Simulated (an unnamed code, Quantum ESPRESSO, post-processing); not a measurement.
Computed results, one entry a study.

```
C chain with one bond drawn out by 1.5 Å: ballistic transmission
1.0
     7.50000    0.00000    0.00000
     0.00000    7.50000    0.00000
     0.00000    0.00000   16.86000
C
12
Direct
  0.50000 0.50000 0.00000
  0.50000 0.50000 0.07592
  0.50000 0.50000 0.15184
  0.50000 0.50000 0.22776
  0.50000 0.50000 0.30368
  0.50000 0.50000 0.37960
  0.50000 0.50000 0.54448
  0.50000 0.50000 0.62040
  0.50000 0.50000 0.69632
  0.50000 0.50000 0.77224
  0.50000 0.50000 0.84816
  0.50000 0.50000 0.92408
# method: plane-wave DFT, PBEsol, GBRV ultrasoft pseudopotentials (and 3 further levels or steps)
# program: Quantum ESPRESSO 7.5, the unnamed code and post-processing
# settings of one run: cutoff 34 Ry, smearing, Marzari-Vanderbilt smearing, smearing width 0.01 Ry, SCF threshold 1.00e-7 Ry, gbrv-pbesol-1.5 potentials, 1×1×3 k-mesh, mpi ranks 2, pools 1, omp threads 1
# notes: The geometry is as built, not relaxed, and the leads are short.
# conductance by pwcond, in doubt: 0.0320 G₀
# conductance by the unnamed code: 0.0300 G₀
```

Wall times in the study that this comes from, which may hold more runs than are used here (PBEsol, C, 12 atoms), on shared hosts:

| program | run | k-mesh | cutoff | hardware | runs | wall time |
| --- | --- | --- | --- | --- | --- | --- |
| unnamed code | SCF and transmission | 1×1×4 | 420 eV | 2 threads of Arm Neoverse V2 | 1 | 20 s |

Each time is that of one step. Some steps read the files of earlier runs, which need not all be listed here.

[Logs are printed without paths, hosts, clocks, repeated set-up lines and the standing remarks that a program may print on its own settings, such as how far it seeks lower states.]

[Hosts, paths, dates, database ids (printed as entryN), source tags and the programs' standing remarks are cut or masked in the printed files.]

[Maps of the electrostatic potential energy from the unnamed code leave out the sawtooth potential of an applied field or a dipole correction, so their vacuum need not be flat; planar profiles and work functions include it.]
